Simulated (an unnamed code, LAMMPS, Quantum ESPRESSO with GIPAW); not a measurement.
# Separating shift and quadrupolar coupling in 11B MQMAS of a model borate glass

The model is a borate glass of 25 atoms, B10O15, relaxed by DFT; shifts by GIPAW (PBE, against BF3·OEt2), field gradients by PAW. The triple-quantum MAS spectrum is simulated at 9.4 T (128.4 MHz, spin 3/2), sheared, with both axes in ppm so that δ_F1 = δ_iso − (10/17) δ_QIS and the centre of gravity δ_F2 = δ_iso + δ_QIS.

| ridge | atoms | δ_F1 (ppm) | δ_F2 (ppm) |
| --- | --- | --- | --- |
| 1 | 1 | 20.54 | 4.69 |
| 2 | 1 | 20.48 | 3.42 |
| 3 | 1 | 20.37 | 4.71 |
| 4 | 1 | 19.04 | 3.87 |
| 5 | 1 | 18.96 | 3.91 |
| 6 | 1 | 16.41 | 3.54 |
| 7 | 1 | 15.77 | 3.11 |
| 8 | 1 | 15.56 | 2.60 |
| 9 | 1 | 13.70 | 0.92 |
| 10 | 1 | 13.69 | 1.16 |

Q: What are the isotropic shift and the quadrupolar product behind each ridge?

δ_iso = (17 δ_F1 + 10 δ_F2) / 27 and δ_QIS = (17/27)(δ_F2 − δ_F1) = −25000 (P_Q/ν0)² ppm, with P_Q = |C_Q| (1 + η²/3)^½.

| ridge | δ_iso (ppm) | P_Q (MHz) | surroundings in the model | mean bond (Å) | bridge angle (°) |
| --- | --- | --- | --- | --- | --- |
| 1 | 14.7 | 2.57 | B[3] | 1.376 | 134 |
| 2 | 14.2 | 2.66 | B[3] | 1.374 | 135 |
| 3 | 14.6 | 2.55 | B[3] | 1.374 | 133 |
| 4 | 13.4 | 2.51 | B[3] | 1.372 | 132 |
| 5 | 13.4 | 2.50 | B[3] | 1.375 | 135 |
| 6 | 11.6 | 2.31 | B[3] | 1.372 | 134 |
| 7 | 11.1 | 2.29 | B[3] | 1.370 | 138 |
| 8 | 10.8 | 2.32 | B[3] | 1.371 | 140 |
| 9 | 9.0 | 2.30 | B[3] | 1.368 | 145 |
| 10 | 9.0 | 2.28 | B[3] | 1.372 | 144 |

The last columns come from the model and can't be read from the spectrum alone. Over the 10 sites of class B[3], δ_iso falls with the mean bridging angle, by 0.43 ppm for each degree (correlation -0.90). A cell this small, quenched at 20 K/ps, samples local units but gives no reliable shares of them. Strain and the lack of motion tend to raise the couplings of tetrahedral and modifier sites above measured ones. The k mesh (2×2×2, shifted) is coarse and was not converged for this cell. The reference line of 11B has a scatter of 0.19 ppm.

Wall times in the study that this comes from, which may hold more runs than are used here (PBE, B2O3, 25 atoms, k-mesh 2×2×2), on shared hosts:

| program | run | cutoff | hardware | wall time |
| --- | --- | --- | --- | --- |
| unnamed code | SCF and fields at the nuclei | 420 eV | 4 threads of Arm Neoverse V2 | 4.8 s |

Each time is that of one step. Some steps read the files of earlier runs, which need not all be listed here.

[Hosts, paths, dates, database ids (printed as entryN), source tags and the programs' standing remarks are cut or masked in the printed files.]

[Where a shifted k mesh is named, it is that of the shielding runs; field gradients and relaxations by the unnamed code can have run on the unshifted mesh.]

[This study's Quantum ESPRESSO runs used a patched development version (8.0dev).]
